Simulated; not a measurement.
# Simulated STM of W(110)-(2x1)-Mn, hollow site, part 4 of 4

Aim: Tersoff-Hamann images and vacuum spectra of W(110)-(2x1)-Mn, hollow site.

Plane-wave DFT, PBE, built-in PAW (the session's first sound run).

So far, work function, upper face (eV): step 2 (relaxation, PBE) 3.52; step 3 (images and spectra, PBE) 3.51; step 4 (another functional: hamiltonian.xc = "lda") 3.81; step 5 (another functional: hamiltonian.xc = "r2scan") 3.58.

### Step 6. A changed input

This step: plane-wave DFT, PBE, built-in PAW; Tersoff-Hamann images.

A run with a changed input: it repeats the earlier run that gave the images with kpoints.mp_grid.grid from [12, 24, 1] to [3, 6, 1]; its output block differs too.

The input, input.yaml:

```yaml
crystal:
  lattice:
    - [5.4732805519, 0.0, 0.0]
    - [0.9122134253, 2.5801291957, 0.0]
    - [0.0, 0.0, 26.3705493101]
  atoms:
    - { symbol: W, position: [0.0, 0.0, 0.3223292735] }
    - { symbol: W, position: [0.5, 0.0, 0.3223292735] }
    - { symbol: W, position: [0.25, 0.5, 0.4070623369] }
    - { symbol: W, position: [0.75, 0.5, 0.4070623369] }
    - { symbol: W, position: [-3.0431e-06, 1.4032e-06, 0.4924221631] }
    - { symbol: W, position: [0.5000016027, -1.4041e-05, 0.4934116077] }
    - { symbol: W, position: [0.2454328571, 0.5183247922, 0.5781887524] }
    - { symbol: W, position: [0.7545489811, 0.4816566704, 0.5781897049] }
    - { symbol: Mn, position: [0.4999775853, 0.9999278241, 0.650710575], spin: 3.5 }
magnetization:
  spin_polarized: true
kpoints:
  mp_grid: { grid: [3, 6, 1] }
hamiltonian:
  xc: pbe
scf:
  occupations: { method: fermi_dirac, width: 0.05 }
  convergence: { dr2_threshold: 1.0e-09 }
  n_extra_bands: 20
efield:
  axis: 3
  dipole_correction: true
  ramp_position: 0.97
  ramp_width: 0.06
output:
  band_densities: [{ e_range: [-0.4, 0] }, { e_range: [0, 0.4] }]
  write_potential: true
  write_density: true
  volumetric_format: npy
```

On the command line:

```
$ dft run input.yaml --threads 4 --pin off --max-ram 12288MiB --backend cpu --events-out ev --progress --plain --runs-dir out
```

Numbers of over 12 decimals in the logs are rounded to 6 here.

Log:

```text
[...]
Crystal: 9 atoms, lattice volume = 372.399 Å³
Basis set: ecut = 420 eV, 7317 PW (Γ)
Bands: 84, of which v1, the nominal top of the filled ones, is band 64 counted from 1 (63 counted from 0)
Symmetry: 1 space group operations
k-points: 10 of 18 (time reversal used)
[...]
Starting moments: Σ|m| = 3.5 μB on 1 of 9 sites
[...]
SCF iter   1: F=—  HF=-86974.987245 eV  |F-HF|=—  |Δ(HF+E_count)|=         —  Δρ=2.27e-2 (↑2.27e-2 ↓2.07e-2)  dr2=3.11e1  dr2_m=1.67e-1  M=2.630 μB ∫|m|=3.617 μB  β_m=1.00  ethr=3.10e-3  p=-0.000 e·Å  D=-3.11e-8 V/Å  ΔV_dip=0.00 eV  dr2_dipole=2.82e-1  V_vac-E_F(+/−)=7.10/7.10 eV  ⟨swp⟩=9.8  Hψ=8209  notcnv=0  defer=20
[...]
SCF iter  15: F=-86971.601588 eV  HF=-86971.601588 eV  |F-HF|=1.16e-10  |Δ(HF+E_count)|=  1.46e-10  Δρ=1.31e-7 (↑9.43e-8 ↓1.31e-7)  dr2=2.39e-10  dr2_m=1.01e-11  M=2.772 μB ∫|m|=4.148 μB  ethr=1.00e-12  p=0.104 e·Å  D=5.03e-2 V/Å  ΔV_dip=-1.33 eV  dr2_dipole=5.96e-11  V_vac-E_F(+/−)=3.52/4.84 eV  ⟨swp⟩=12.1  Hψ=7912  notcnv=0
SCF 1 converged in 15 iterations: F = -86971.601588 eV  dr2 = 2.39e-10
[...]
SCF converged after 15 iterations
Magnetization: 2.7718 μB (64.8859 up, 62.1141 down)
Absolute magnetization: 4.1514 μB (∫|ρ↑−ρ↓|, with the PAW one-centre terms)
[...]
Per-site moments (μB) at R_I (Å): [(-0.018820, 1.128864), (0.012667, 1.128864), (-0.00711154, 1.128864), (-0.00711293, 1.128864), (0.044585, 1.127943), (-0.018221, 1.128864), (-0.159938, 1.034823), (-0.159950, 1.034783), (2.959202, 1.034783)]
Free energy (F): -86971.601588 eV
[...]
Internal energy: -86971.555524 eV  (E = F + TS)
E sigma→0 (E₀):  -86971.578556 eV
Entropy (-TS):   -0.046065 eV (-5.118 meV/atom)
Fermi energy:    5.740487 eV
Dipole field:    D = 0.050339 V/Å  (p = 0.103597 e·Å, saw-weighted, corrected)
Work function:   Φ+ = 3.5170 eV   Φ− = 4.8444 eV
[...]
--- Band table (eV; the first three rows and the last of 20) ---
  k-point 0 ↑: bands = [... 60 lower, 4.6347, 4.6695, 5.0071, 5.2618, 5.9229, 6.4053, 6.4131, 6.8111, ... 16 higher]
  k-point 1 ↑: bands = [... 60 lower, 4.2835, 4.3840, 4.8069, 4.8634, 5.2710, 5.4349, 5.7555, 6.2904, ... 16 higher]
  k-point 2 ↑: bands = [... 60 lower, 4.4588, 4.8964, 5.5371, 5.8883, 6.1859, 6.4707, 6.9810, 7.3315, ... 16 higher]
  k-point 9 ↓: bands = [... 60 lower, 4.7529, 4.9580, 5.5731, 6.0002, 6.0402, 6.3019, 6.4849, 6.6202, ... 16 higher]
--- Band densities, each state counted as filled ---
  window                                       electrons  max residual (eV)  cut levels
  e_range: [-0.4, 0]                 1.333333 + 1.555556             2.9e-6           0
  e_range: [0, 0.4]                  1.222222 + 1.111111             8.7e-6           0
```

It took 42 s on 4 threads of Arm Neoverse V1, shared host; peak memory 1.3 GiB.

| quantity | this run | earlier run | difference |
| --- | --- | --- | --- |
| work function, upper face (eV) | 3.517 | 3.509 | 0.0082 |
| work function, lower face (eV) | 4.844 | 4.865 | -0.021 |
| dipole along the normal (e·Å) | 0.1036 | 0.1059 | -0.0023 |
| total moment (μB) | 2.772 | 2.840 | -0.068 |
| decay constant at -0.4 V (Å⁻¹) | 1.023 | 1.024 | -2.7e-4 |
| corrugation at -0.4 V, setpoint from 3.5 Å (Å) | 0.7831 | 0.8416 | -0.059 |
| corrugation at -0.4 V, setpoint from 3.5 Å, polarised tip (Å) | 0.8273 | 0.8863 | -0.059 |
| decay constant at +0.4 V (Å⁻¹) | 0.9759 | 0.9826 | -0.0067 |
| corrugation at +0.4 V, setpoint from 3.5 Å (Å) | 0.9344 | 0.7085 | 0.23 |

What moves beyond 0.01 in its unit (for the dipole 0.5 % and 5e-5 e·Å, for corrugations under 0.1 Å a tenth of their size): corrugation at +0.4 V, setpoint from 3.5 Å (+0.226 Å), corrugation at -0.4 V, setpoint from 3.5 Å, polarised tip (-0.059 Å), corrugation at -0.4 V, setpoint from 3.5 Å (-0.0585 Å), dipole along the normal (-0.00226 e·Å) and total moment (-0.0678 μB), among others.

The change shows in the results, which are not taken further.

### Step 7. A changed input

This step: plane-wave DFT, PBE, built-in PAW; Tersoff-Hamann images, but for the change named below.

Another changed input: it repeats the earlier run that gave the images with magnetization from spin_polarized: true removed; its output block differs too.

Edit input.yaml of step 6 so:

```diff
@@ -14,7 +14,5 @@
     - { symbol: W, position: [0.7545489811, 0.4816566704, 0.5781897049] }
-    - { symbol: Mn, position: [0.4999775853, 0.9999278241, 0.650710575], spin: 3.5 }
-magnetization:
-  spin_polarized: true
+    - { symbol: Mn, position: [0.4999775853, 0.9999278241, 0.650710575] }
 kpoints:
-  mp_grid: { grid: [3, 6, 1] }
+  mp_grid: { grid: [12, 24, 1] }
 hamiltonian:
```

Log:

```text
[...]
Crystal: 9 atoms, lattice volume = 372.399 Å³
Basis set: ecut = 420 eV, 7317 PW (Γ)
Bands: 84, of which v1, the nominal top of the filled ones, is band 64 counted from 1 (63 counted from 0)
Symmetry: 1 space group operations
[...]
k-points: 146 of 288 (time reversal used)
[...]
SCF iter   1: F=—  HF=-86971.056218 eV  |F-HF|=—  |Δ(HF+E_count)|=         —  Δρ=2.08e-2  dr2=1.28e1  ethr=1.77e-3  p=0.120 e·Å  D=5.82e-2 V/Å  ΔV_dip=-1.53 eV  dr2_dipole=6.61e0  V_vac-E_F(+/−)=3.69/5.22 eV  ⟨swp⟩=8.5  Hψ=57201  notcnv=0  defer=288
[...]
SCF iter  12: F=-86970.884888 eV  HF=-86970.884888 eV  |F-HF|=2.04e-10  |Δ(HF+E_count)|=   3.96e-9  Δρ=2.48e-7  dr2=4.57e-10  ethr=1.00e-12  p=0.098 e·Å  D=4.75e-2 V/Å  ΔV_dip=-1.25 eV  dr2_dipole=1.78e-10  V_vac-E_F(+/−)=3.61/4.87 eV  ⟨swp⟩=13.5  Hψ=42430  notcnv=0
SCF 1 converged in 12 iterations: F = -86970.884888 eV  dr2 = 4.57e-10
[...]
SCF converged after 12 iterations
Free energy (F): -86970.884888 eV
[...]
Internal energy: -86970.822095 eV  (E = F + TS)
E sigma→0 (E₀):  -86970.853492 eV
Entropy (-TS):   -0.062793 eV (-6.977 meV/atom)
Fermi energy:    5.694933 eV
Dipole field:    D = 0.047506 V/Å  (p = 0.097767 e·Å, saw-weighted, corrected)
Work function:   Φ+ = 3.6138 eV   Φ− = 4.8665 eV
[...]
--- Band table (eV; the first three rows and the last of 146) ---
  k-point 0: bands = [... 60 lower, 5.1496, 5.2856, 5.8829, 5.9427, 6.2070, 6.4145, 6.6794, 6.8307, ... 16 higher]
  k-point 1: bands = [... 60 lower, 5.0663, 5.3071, 5.7853, 5.9428, 6.1402, 6.2775, 6.6111, 6.8218, ... 16 higher]
  k-point 2: bands = [... 60 lower, 4.8558, 5.3185, 5.5791, 5.8192, 5.8923, 6.0424, 6.4685, 6.7269, ... 16 higher]
  k-point 145: bands = [... 60 lower, 4.8458, 5.1618, 5.3500, 5.7560, 5.9762, 6.0388, 6.3963, 6.4291, ... 16 higher]
--- Band densities, each state counted as filled ---
  window                                       electrons  max residual (eV)  cut levels
  e_range: [-0.4, 0]                            3.152778             5.3e-6           0
  e_range: [0, 0.4]                             3.520833             4.9e-5           0
```

The job ended after 3.8 min (4 threads; peak memory 4.3 GiB).

| quantity | this run | earlier run | difference |
| --- | --- | --- | --- |
| work function, upper face (eV) | 3.614 | 3.509 | 0.10 |
| work function, lower face (eV) | 4.867 | 4.865 | 0.0013 |
| dipole along the normal (e·Å) | 0.09777 | 0.1059 | -0.0081 |
| total moment (μB) | 0 | 2.840 | -2.8 |
| decay constant at -0.4 V (Å⁻¹) | 1.079 | 1.024 | 0.055 |
| corrugation at -0.4 V, setpoint from 3.5 Å (Å) | 0.8505 | 0.8416 | 0.0090 |
| decay constant at +0.4 V (Å⁻¹) | 0.9998 | 0.9826 | 0.017 |
| corrugation at +0.4 V, setpoint from 3.5 Å (Å) | 0.6386 | 0.7085 | -0.070 |

What moves beyond 0.01 in its unit (for the dipole 0.5 % and 5e-5 e·Å, for corrugations under 0.1 Å a tenth of their size): total moment (-2.84 μB), dipole along the normal (-0.00809 e·Å), work function, upper face (+0.105 eV), corrugation at +0.4 V, setpoint from 3.5 Å (-0.0699 Å) and decay constant at -0.4 V (+0.0553 Å⁻¹), among others.

The change shows in the results, which are not taken further.

### Step 8. Results

| Quantity | Value |
| --- | --- |
| work function | 3.51 eV |
| filled states, sample bias -0.05 V, setpoint the mean density at 3.5 Å | corrugation 0.68 Å, highest over Mn |
| filled states, sample bias -0.4 V, setpoint the mean density at 3.5 Å | corrugation 0.84 Å, highest over Mn |
| filled states, sample bias -1.2 V, setpoint the mean density at 3.5 Å | corrugation 0.75 Å, highest over Mn |
| empty states, sample bias +0.05 V, setpoint the mean density at 3.5 Å | corrugation 0.45 Å, highest over Mn |
| empty states, sample bias +0.4 V, setpoint the mean density at 3.5 Å | corrugation 0.71 Å, highest over Mn |
| empty states, sample bias +1.2 V, setpoint the mean density at 3.5 Å | corrugation 0.71 Å, highest 1.4 Å off the nearest upper atom (Mn) |

The bright spots lie over Mn in the filled states and over Mn or, by bias and height, over a site between the upper atoms in the empty states, with corrugations from 0.45 to 0.84 Å. Between 3 and 5 Å the density falls as exp(−2κz) with κ from 0.88 to 1.05 Å⁻¹, so the current drops by a factor of 5.8 to 8.1 per ångström. A spin-polarised tip changes the corrugation; over all biases run the largest change is from 0.71 to 0.76 Å. Windows of 0.1 eV or less hold few states of the mesh, so their images are sensitive to sampling. The Tersoff-Hamann model takes an s-wave tip and leaves out forces between tip and sample. The in-plane cell was held at the value typed in, not relaxed. The magnetic order is the one reached from the typed start; other orders were not compared. Spin-orbit coupling is left out, which matters for the bands of elements this heavy.

[Logs are printed without paths, hosts, clocks, repeated set-up lines and the standing remarks that a program may print on its own settings, such as how far it seeks lower states.]

[Hosts, paths, dates, database ids (printed as entryN), source tags and the programs' standing remarks are cut or masked in the printed files.]
